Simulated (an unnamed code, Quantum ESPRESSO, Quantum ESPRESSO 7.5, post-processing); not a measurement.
# Screening and band shifts of 2H-YI2, 1 layer

Aim: how 2H-YI2, 1 layer screens a field along its normal, and what the field does to its bands.

Program: Quantum ESPRESSO 7.5. Level of theory: plane-wave DFT, PBE, GBRV ultrasoft pseudopotentials (geometry and cross-check by the unnamed code with PAW datasets; geometry under PBE). Results are calculated unless marked as measured.

Report form: the programs' logs are mostly left out.

### 1. Starting point

The cell holds 3 atoms: 2 I and 1 Y. Its edges and angles: a = 4.233 Å, b = 4.233 Å, c = 21.177 Å, α = 90.0°, β = 90.0°, γ = 120.0°. It derives from YI2. Vacuum lies along c.

This sheet is a model structure: its symmetry is held, and its stability is not tested here.

### 2. Relaxation with the unnamed code

A relaxation in the unnamed code fixes the structure of this slab for the runs on it.

input.yaml

```yaml
crystal:
  lattice:
    - [4.23324, 0.0, 0.0]
    - [-2.11662, 3.6660933803, 0.0]
    - [0.0, 0.0, 21.1774560205]
  atoms:
    - { symbol: I, position: [0.3333333333, 0.6666666667, 0.4013702114] }
    - { symbol: "Y", position: [0.0, 0.0, 0.5] }
    - { symbol: I, position: [0.3333333333, 0.6666666667, 0.5986297886] }
kpoints:
  mp_grid: { grid: [6, 6, 1] }
hamiltonian:
  xc: pbe
scf:
  occupations: { method: fermi_dirac, width: 0.05 }
  convergence: { dr2_threshold: 1.0e-08 }
efield:
  axis: 3
  dipole_correction: true
  ramp_position: 0.97
  ramp_width: 0.04
relax:
  f_tol: 0.01
  cell: { fix: [c, alpha, beta] }
output:
  write_potential: true
  write_density: true
  volumetric_format: npy
```

The run is started by

```console
$ dft run input.yaml --threads 4 --pin off --max-ram 8192MiB --backend cpu --events-out ev --progress --plain --runs-dir out
```

Elapsed: 8.1 s, on 4 threads of Intel Xeon Platinum 8375C at 2.90GHz (Ice Lake), shared host; peak memory 0.66 GiB; 26 s of CPU time.

The steps of the relaxation:

| step | energy less that of the first step (eV) | largest force component (eV/Å) | pressure (GPa) | volume (Å³) |
| --- | --- | --- | --- | --- |
| 1 | 0.0000 | 0.6659 | -1.10 | 328.66 |
| 2 | -0.1094 | 0.2156 | -0.01 | 322.63 |
| 3 | -0.1283 | 0.0168 | -0.10 | 315.62 |
| 4 | -0.1298 | 0.0011 | 0.00 | 312.07 |
| 5* | -0.1294 | 0.0011 | 0.00 | 312.07 |

Relaxation steps marked * repeat the geometry before them on a plane-wave basis chosen anew for their cell, so energy and pressure can jump there.

Forces are held to the 6 operations that the run works with; a distortion that breaks them can't arise in this run.

| cell as run | before | after | change |
| --- | --- | --- | --- |
| a (Å) | 4.233 | 4.125 | -2.6 % |
| b (Å) | 4.233 | 4.125 | -2.6 % |

The atoms that moved most (Å, along periodic axes as changes of fractional coordinates times the final cell, across vacuum about the mean position):

| atom | dx | dy | dz | length |
| --- | --- | --- | --- | --- |
| I3 | 0.000 | 0.000 | -0.106 | 0.106 |
| I1 | 0.000 | 0.000 | 0.106 | 0.106 |

Final coordinates:

```xyz
3
Lattice="4.1250 0.0000 0.0000 -2.0625 3.5723 0.0000 0.0000 0.0000 21.1775" Properties=species:S:1:pos:R:3
I     0.0000    2.3816    8.6056
Y     0.0000    0.0000   10.5887
I     0.0000    2.3816   12.5718
```

This step gave:

```
free energy                     : -18878.2842 eV
energy at zero smearing         : -18878.2661 eV
smearing term TS                : 0.03625 eV
Fermi energy                    : 0.6886 eV
symmetry operations             : 6
work function of the upper face : 3.645 eV
work function of the lower face : 3.645 eV
dipole along the normal         : -5.78e-6 e·Å
```

### 3. Ground state: no field

The zero-field run is the reference. tefield and dipfield are on already, so that all runs share k-points and boundary.

Level of this step: plane-wave DFT, PBE, GBRV ultrasoft pseudopotentials (Quantum ESPRESSO 7.5).

f0.in

```
&control
  prefix = 'f0'
  outdir = './out'
  pseudo_dir = './pseudo'
  calculation = 'scf'
  tprnfor = .true.
  tefield = .true.
  dipfield = .true.
/
&system
  ibrav = 0
  nat = 3
  ntyp = 2
  ecutwfc = 40
  ecutrho = 200
  occupations = 'smearing'
  smearing = 'fd'
  degauss = 0.004
  edir = 3
  emaxpos = 0.97
  eopreg = 0.04
  eamp = 0.0
/
&electrons
  conv_thr = 1e-09
  mixing_beta = 0.4
  electron_maxstep = 120
  mixing_mode = 'plain'
/
ATOMIC_SPECIES
  I   126.9045  i_pbe_v1.uspp.F.UPF
  Y   88.9058  y_pbe_v1.4.uspp.F.UPF
CELL_PARAMETERS angstrom
  4.12499279485760 -0.00000000000000 -0.00000000000000
  -2.06249639742880 3.57234855077445 0.00000000000000
  -0.00000000000000 -0.00000000000000 21.17745602050000
ATOMIC_POSITIONS crystal
  I   0.333333333333 0.666666666667 0.406358414480
  Y   0.000000000000 -0.000000000000 0.500000007619
  I   0.333333333333 0.666666666667 0.593641577900
K_POINTS automatic
  6 6 1 0 0 0
```

The run is started by

```console
$ OMP_NUM_THREADS=1 mpirun -n 4 pw.x -nk 2 -in f0.in > f0.out
```

Numbers from this step:

* free energy: -3053.0866 eV
* energy at zero smearing: -3053.0666 eV
* Fermi energy: 0.1747 eV
* dipole along the normal: 2.08e-5 e·Å

The run needed 10 iterations to bring the estimated error under 1e-09 Ry.

### 4. Potential by pp.x

The vacuum level is read from the electrostatic potential (plot_num = 11), averaged over planes.

f0.pot.in

```
&inputpp
  prefix = 'f0'
  outdir = './out'
  filplot = 'f0.pot.dat'
  plot_num = 11
/
```

The run is started by

```console
$ OMP_NUM_THREADS=1 mpirun -n 4 pp.x -in f0.pot.in > f0.pot.out
```

Numbers from this step:

* work function of the upper face: 3.650 eV
* slope of the potential above: 3.09e-5 eV/Å
* upper vacuum line continued to the top atoms, over the Fermi level: 3.650 eV
* work function of the lower face: 3.651 eV
* slope of the potential below: -2.29e-5 eV/Å
* lower vacuum line continued to the bottom atoms, over the Fermi level: 3.651 eV

The vacuum is flat to 0.1 meV/Å, so its level is well defined. Inside the slab the curve depends on the local part of the pseudopotentials; only the vacuum level has a meaning of its own.

### 5. Band structure: no field

The density is frozen and the levels are solved along a path.

f0.bands.in, as its differences from the input of step 3:

```diff
@@ -1,7 +1,6 @@
 &control
-  prefix = 'f0'
+  prefix = 'f0.bands'
   outdir = './out'
   pseudo_dir = './pseudo'
-  calculation = 'scf'
-  tprnfor = .true.
+  calculation = 'bands'
   tefield = .true.
@@ -22,8 +21,9 @@
   eamp = 0.0
+  nbnd = 18
 /
 &electrons
-  conv_thr = 1e-09
+  conv_thr = 1e-07
   mixing_beta = 0.4
   electron_maxstep = 120
-  mixing_mode = 'plain'
+  mixing_mode = 'local-TF'
 /
@@ -40,3 +40,7 @@
   I   0.333333333333 0.666666666667 0.593641577900
-K_POINTS automatic
-  6 6 1 0 0 0
+K_POINTS crystal_b
+4
+  0.0000000000 0.0000000000 0.0000000000 14
+  0.5000000000 0.0000000000 0.0000000000 14
+  0.3333333333 0.3333333333 0.0000000000 14
+  0.0000000000 0.0000000000 0.0000000000 1
```

The run is started by

```console
$ cp -r out/f0.save out/f0.bands.save
$ cp out/f0.xml out/f0.bands.xml
$ OMP_NUM_THREADS=1 mpirun -n 4 pw.x -nk 4 -in f0.bands.in > f0.bands.out
```

Band numbers count within the set of bands kept for display. The electronic bands at the labelled points (eV, zero at the Fermi level; # counts the bands kept):

| point | #3 | #4 | #5 | #6 | #7 | #8 | #9 | #10 |
| --- | --- | --- | --- | --- | --- | --- | --- | --- |
| Γ | -3.15 | -3.15 | -2.88 | -2.88 | 0.43 | 1.55 | 1.60 | 1.60 |
| halfway | -4.19 | -3.49 | -3.34 | -3.23 | -0.02 | 1.66 | 1.94 | 1.98 |
| M | -4.65 | -3.71 | -3.50 | -3.33 | -0.36 | 2.24 | 2.50 | 2.81 |
| halfway | -4.62 | -4.02 | -3.94 | -3.51 | 0.02 | 2.31 | 2.57 | 2.77 |
| K | -4.67 | -4.57 | -4.30 | -3.53 | 0.47 | 1.88 | 2.39 | 2.83 |
| halfway | -4.31 | -3.75 | -3.47 | -3.34 | 0.01 | 1.53 | 2.07 | 2.31 |
| Γ | -3.15 | -3.15 | -2.88 | -2.88 | 0.43 | 1.55 | 1.60 | 1.60 |

### 6. Self-consistent run: field 0.1 V/Å

eamp is the field in Hartree atomic units (1 a.u. = 51.42 V/Å). With dipfield on, it is the field in the vacuum beside an isolated sheet. The run starts from the density of the one before.

f1.in, as its differences from the input of step 3:

```diff
@@ -1,3 +1,3 @@
 &control
-  prefix = 'f0'
+  prefix = 'f1'
   outdir = './out'
@@ -21,3 +21,3 @@
   eopreg = 0.04
-  eamp = 0.0
+  eamp = 0.00194469
 /
@@ -28,2 +28,3 @@
   mixing_mode = 'plain'
+  startingpot = 'file'
 /
```

The run is started by

```console
$ cp -r out/f0.save out/f1.save
$ OMP_NUM_THREADS=1 mpirun -n 4 pw.x -nk 2 -in f1.in > f1.out
```

Numbers from this step:

- free energy: -3053.0891 eV
- energy at zero smearing: -3053.0690 eV
- Fermi energy: 0.1895 eV
- dipole along the normal: 0.04818 e·Å

The dipole goes from 0.0000 to 0.0482 e Å, 0.4816 e Å per V/Å.

### 7. Potential by pp.x

f1.pot.in

```
&inputpp
  prefix = 'f1'
  outdir = './out'
  filplot = 'f1.pot.dat'
  plot_num = 11
/
```

The run is started by

```console
$ OMP_NUM_THREADS=1 mpirun -n 4 pp.x -in f1.pot.in > f1.pot.out
```

This step gave:

- slope of the potential above: 0.1000 eV/Å
- upper vacuum line continued to the top atoms, over the Fermi level: 3.554 eV
- slope of the potential below: 0.09997 eV/Å
- lower vacuum line continued to the bottom atoms, over the Fermi level: 3.749 eV

The slope in the vacuum is 0.100 eV/Å for an applied 0.10 V/Å, as it should be.

### 8. Self-consistent run: field 0.2 V/Å

f2.in, as its differences from the input of step 6:

```diff
@@ -1,3 +1,3 @@
 &control
-  prefix = 'f1'
+  prefix = 'f2'
   outdir = './out'
@@ -21,3 +21,3 @@
   eopreg = 0.04
-  eamp = 0.00194469
+  eamp = 0.00388938
 /
```

The run is started by

```console
$ cp -r out/f0.save out/f2.save
$ OMP_NUM_THREADS=1 mpirun -n 4 pw.x -nk 2 -in f2.in > f2.out
```

Numbers from this step:

```
free energy             : -3053.0963 eV
energy at zero smearing : -3053.0762 eV
Fermi energy            : 0.2033 eV
dipole along the normal : 0.09619 e·Å
```

The dipole goes from 0.0000 to 0.0962 e Å, 0.4808 e Å per V/Å.

### 9. Potential by pp.x

f2.pot.in

```
&inputpp
  prefix = 'f2'
  outdir = './out'
  filplot = 'f2.pot.dat'
  plot_num = 11
/
```

The run is started by

```console
$ OMP_NUM_THREADS=1 mpirun -n 4 pp.x -in f2.pot.in > f2.pot.out
```

Read from the output:

```
slope of the potential above                                          : 0.2000 eV/Å
upper vacuum line continued to the top atoms, over the Fermi level    : 3.459 eV
slope of the potential below                                          : 0.2000 eV/Å
lower vacuum line continued to the bottom atoms, over the Fermi level : 3.847 eV
```

The slope in the vacuum is 0.200 eV/Å for an applied 0.20 V/Å, as it should be.

### 10. Bands along a path: field 0.2 V/Å

f2.bands.in, as its differences from the input of step 5:

```diff
@@ -1,3 +1,3 @@
 &control
-  prefix = 'f0.bands'
+  prefix = 'f2.bands'
   outdir = './out'
@@ -20,3 +20,3 @@
   eopreg = 0.04
-  eamp = 0.0
+  eamp = 0.00388938
   nbnd = 18
```

The run is started by

```console
$ cp -r out/f2.save out/f2.bands.save
$ cp out/f2.xml out/f2.bands.xml
$ OMP_NUM_THREADS=1 mpirun -n 4 pw.x -nk 4 -in f2.bands.in > f2.bands.out
```

Band numbers count within the set of bands kept for display. Electronic bands along the path, in eV, zero at the Fermi level; # counts the bands kept:

| point | #3 | #4 | #5 | #6 | #7 | #8 | #9 | #10 |
| --- | --- | --- | --- | --- | --- | --- | --- | --- |
| Γ | -3.16 | -3.16 | -2.87 | -2.87 | 0.42 | 1.54 | 1.60 | 1.60 |
| halfway | -4.19 | -3.49 | -3.35 | -3.22 | -0.02 | 1.65 | 1.94 | 1.98 |
| M | -4.65 | -3.71 | -3.50 | -3.33 | -0.36 | 2.24 | 2.50 | 2.81 |
| halfway | -4.62 | -4.04 | -3.92 | -3.51 | 0.02 | 2.31 | 2.57 | 2.77 |
| K | -4.67 | -4.58 | -4.30 | -3.53 | 0.47 | 1.88 | 2.39 | 2.83 |
| halfway | -4.31 | -3.75 | -3.47 | -3.33 | 0.01 | 1.52 | 2.07 | 2.31 |
| Γ | -3.16 | -3.16 | -2.87 | -2.87 | 0.42 | 1.54 | 1.60 | 1.60 |

Upper empty bands that drop with the field can be states of the vacuum, held by the sawtooth; they depend on the cell's width.

### 11. Ground state: field 0.3 V/Å

f3.in, as its differences from the input of step 8:

```diff
@@ -1,3 +1,3 @@
 &control
-  prefix = 'f2'
+  prefix = 'f3'
   outdir = './out'
@@ -21,3 +21,3 @@
   eopreg = 0.04
-  eamp = 0.00388938
+  eamp = 0.00583407
 /
```

The run is started by

```console
$ cp -r out/f0.save out/f3.save
$ OMP_NUM_THREADS=1 mpirun -n 4 pw.x -nk 2 -in f3.in > f3.out
```

This step gave:

```
free energy             : -3053.1083 eV
energy at zero smearing : -3053.0882 eV
Fermi energy            : 0.2162 eV
dipole along the normal : 0.1444 e·Å
```

The dipole goes from 0.0000 to 0.1444 e Å, 0.4811 e Å per V/Å.

### 12. Electrostatic potential

f3.pot.in

```
&inputpp
  prefix = 'f3'
  outdir = './out'
  filplot = 'f3.pot.dat'
  plot_num = 11
/
```

The run is started by

```console
$ OMP_NUM_THREADS=1 mpirun -n 4 pp.x -in f3.pot.in > f3.pot.out
```

Numbers from this step:

- slope of the potential above: 0.3000 eV/Å
- upper vacuum line continued to the top atoms, over the Fermi level: 3.366 eV
- slope of the potential below: 0.3000 eV/Å
- lower vacuum line continued to the bottom atoms, over the Fermi level: 3.948 eV

The slope in the vacuum is 0.300 eV/Å for an applied 0.30 V/Å, as it should be.

Each curve counts from the Fermi level of its own run.

The potential energy (potential at 0 V/Å) oscillates, so the rows of the table below give means over windows of 1 Å about each position, cut where the curve ends. Its maxima inside the range that stand out by 2 % of the span (Å: eV): 9.6: -3.10, 11.6: -3.10. Its minima: 8.6: -13.4, 10.6: -16.0, 12.6: -13.4.

The runs together. Potential energy against z; means over each step:

| z (Å) | potential at 0 V/Å (eV) | potential at 0.1 V/Å (eV) | potential at 0.2 V/Å (eV) | potential at 0.3 V/Å (eV) |
| --- | --- | --- | --- | --- |
| 0 | 3.65 | 3.00 | 2.34 | 1.69 |
| 1 | 3.65 | 2.99 | 2.33 | 1.67 |
| 2 | 3.65 | 3.09 | 2.53 | 1.97 |
| 3 | 3.65 | 3.19 | 2.73 | 2.27 |
| 4 | 3.65 | 3.29 | 2.93 | 2.57 |
| 5 | 3.65 | 3.39 | 3.12 | 2.86 |
| 6 | 3.62 | 3.45 | 3.29 | 3.13 |
| 7 | 3.01 | 2.93 | 2.86 | 2.78 |
| 8 | -5.43 | -5.46 | -5.50 | -5.53 |
| 9 | -9.47 | -9.49 | -9.51 | -9.53 |
| 10 | -8.03 | -8.04 | -8.05 | -8.06 |
| 11 | -10.2 | -10.2 | -10.2 | -10.2 |
| 12 | -7.71 | -7.69 | -7.67 | -7.65 |
| 13 | -7.93 | -7.91 | -7.88 | -7.85 |
| 14 | 2.54 | 2.61 | 2.67 | 2.74 |
| 15 | 3.60 | 3.74 | 3.90 | 4.05 |
| 16 | 3.65 | 3.89 | 4.14 | 4.39 |
| 17 | 3.65 | 4.00 | 4.35 | 4.69 |
| 18 | 3.65 | 4.10 | 4.55 | 4.99 |
| 19 | 3.65 | 4.20 | 4.75 | 5.29 |
| 20 | 3.65 | 4.30 | 4.95 | 5.59 |
| 21 | 3.65 | 3.93 | 4.22 | 4.50 |

### 13. Bands along a path: field 0.3 V/Å

f3.bands.in, as its differences from the input of step 10:

```diff
@@ -1,3 +1,3 @@
 &control
-  prefix = 'f2.bands'
+  prefix = 'f3.bands'
   outdir = './out'
@@ -20,3 +20,3 @@
   eopreg = 0.04
-  eamp = 0.00388938
+  eamp = 0.00583407
   nbnd = 18
```

The run is started by

```console
$ cp -r out/f3.save out/f3.bands.save
$ cp out/f3.xml out/f3.bands.xml
$ OMP_NUM_THREADS=1 mpirun -n 4 pw.x -nk 4 -in f3.bands.in > f3.bands.out
```

Band numbers count within the set of bands kept for display. The electronic bands at the labelled points (eV, zero at the Fermi level; # counts the bands kept):

| point | #3 | #4 | #5 | #6 | #7 | #8 | #9 | #10 |
| --- | --- | --- | --- | --- | --- | --- | --- | --- |
| Γ | -3.17 | -3.17 | -2.86 | -2.86 | 0.42 | 1.51 | 1.61 | 1.61 |
| halfway | -4.18 | -3.49 | -3.37 | -3.20 | -0.02 | 1.64 | 1.94 | 1.98 |
| M | -4.66 | -3.72 | -3.50 | -3.32 | -0.36 | 2.24 | 2.50 | 2.81 |
| halfway | -4.62 | -4.05 | -3.91 | -3.50 | 0.02 | 2.31 | 2.57 | 2.76 |
| K | -4.66 | -4.58 | -4.30 | -3.52 | 0.47 | 1.88 | 2.39 | 2.83 |
| halfway | -4.30 | -3.76 | -3.47 | -3.32 | 0.01 | 1.52 | 2.06 | 2.31 |
| Γ | -3.17 | -3.17 | -2.86 | -2.86 | 0.42 | 1.51 | 1.61 | 1.61 |

Upper empty bands that drop with the field can be states of the vacuum, held by the sawtooth; they depend on the cell's width.

### 14. Valence density

plot_num = 0 writes the valence density.

f0.rho.in

```
&inputpp
  prefix = 'f0'
  outdir = './out'
  filplot = 'f0.rho.dat'
  plot_num = 0
/
```

The run is started by

```console
$ OMP_NUM_THREADS=1 mpirun -n 4 pp.x -in f0.rho.in > f0.rho.out
```

This step gave:

| Item | Value |
| --- | --- |
| electrons by integration | 25.00 e |

Mean over planes. Table of valence density, planar mean by z:

z (Å), valence density, planar mean (e/Å³) and a bar:
```
      4.5      0.000 
      5.0      0.000 
      5.5      0.000 
      6.0      0.001 
      6.5      0.005 
      7.0      0.023 #
      7.5      0.089 #####
      8.0      0.199 ############
      8.5      0.249 ###############
      9.0      0.237 ##############
      9.5      0.216 #############
     10.0      0.342 #####################
     10.5      0.491 ##############################
     11.0      0.445 ###########################
     11.5      0.214 #############
     12.0      0.240 ###############
     12.5      0.258 ################
     13.0      0.210 #############
     13.5      0.132 ########
     14.0      0.037 ##
     14.5      0.009 #
     15.0      0.002 
     15.5      0.000 
     16.0      0.000 
     16.5      0.000
```

Valence density in the ca plane at fractional y = 0.667, with atoms of I within 0.2 Å of it. It is the smooth field of the valence electrons, not physical close to the nuclei.

Ten steps, logarithmic in the rise over the least value, from '0' (0.0 e/Å³) to '9' (1.3 e/Å³), each cell a mean:
```
00000000000000012344444555544444321000000000
00000000000000001233344566544433221000000000
00000000000000012344444455544444321000000000
00000000000000123466665555555666543100000000
00000000000000135678877544567888764210000000
00000000000000246887787644578877875310000000
00000000000001247879878654578798886320000000
00000000000001257879978654578698786320000000
00000000000001246887787654578877875310000000
00000000000000135788887544567888764210000000
00000000000000123566665555556666543100000000
```
Columns run along c (16.0 Å, from fractional 0.08 to 0.83 of the cell), rows up along a (4.1 Å). Atoms in or near the plane, at fractional coordinates: I at (0.41, 0.33), I at (0.59, 0.33).

The density integrates to 25.000 electrons, as the 25 of the input ask.

### 15. Valence density

f2.rho.in

```
&inputpp
  prefix = 'f2'
  outdir = './out'
  filplot = 'f2.rho.dat'
  plot_num = 0
/
```

The run is started by

```console
$ OMP_NUM_THREADS=1 mpirun -n 4 pp.x -in f2.rho.in > f2.rho.out
```

### 16. Charge moved by a field of 0.2 V/Å

This step gave:

```
largest charge moved across a plane : 0.001058 e/Å²
dipole step                         : -1.181 eV
```

Table of planar mean by z:

| z (Å) | planar mean (e/Å³) |
| --- | --- |
| 2.5 | 4.0e-8 |
| 3.0 | 1.2e-7 |
| 3.5 | 3.5e-7 |
| 4.0 | 1.1e-6 |
| 4.5 | 3.3e-6 |
| 5.0 | 1.0e-5 |
| 5.5 | 3.1e-5 |
| 6.0 | 8.7e-5 |
| 6.5 | 2.2e-4 |
| 7.0 | 4.9e-4 |
| 7.5 | 6.9e-4 |
| 8.0 | 3.5e-4 |
| 8.5 | 1.8e-4 |
| 9.0 | 6.2e-5 |
| 9.5 | -1.7e-4 |
| 10.0 | -1.7e-4 |
| 10.5 | -3.9e-7 |
| 11.0 | 9.5e-5 |
| 11.5 | 2.2e-4 |
| 12.0 | -3.1e-5 |
| 12.5 | -1.1e-4 |
| 13.0 | -2.6e-4 |
| 13.5 | -6.5e-4 |
| 14.0 | -5.9e-4 |
| 14.5 | -2.9e-4 |
| 15.0 | -1.1e-4 |
| 15.5 | -4.0e-5 |
| 16.0 | -1.3e-5 |
| 16.5 | -3.9e-6 |
| 17.0 | -1.2e-6 |
| 17.5 | -3.5e-7 |
| 18.0 | -1.0e-7 |
| 18.5 | -3.1e-8 |

Table of running integral, electrons below z by z:

| z (Å) | running integral, electrons below z (e/Å²) |
| --- | --- |
| 3 | 6.2e-8 |
| 4 | 5.5e-7 |
| 5 | 5.2e-6 |
| 6 | 4.7e-5 |
| 7 | 3.2e-4 |
| 8 | 8.9e-4 |
| 9 | 0.00105 |
| 10 | 9.2e-4 |
| 11 | 9.1e-4 |
| 12 | 0.00105 |
| 13 | 9.1e-4 |
| 14 | 3.4e-4 |
| 15 | 4.7e-5 |
| 16 | 4.7e-6 |
| 17 | 4.2e-7 |
| 18 | 3.7e-8 |

[end of part 1 of 2]

[Logs are printed without paths, hosts, clocks, repeated set-up lines and the standing remarks that a program may print on its own settings, such as how far it seeks lower states.]

[Hosts, paths, dates, database ids (printed as entryN), source tags and the programs' standing remarks are cut or masked in the printed files.]

[Maps of the electrostatic potential energy from the unnamed code leave out the sawtooth potential of an applied field or a dipole correction, so their vacuum need not be flat; planar profiles and work functions include it.]
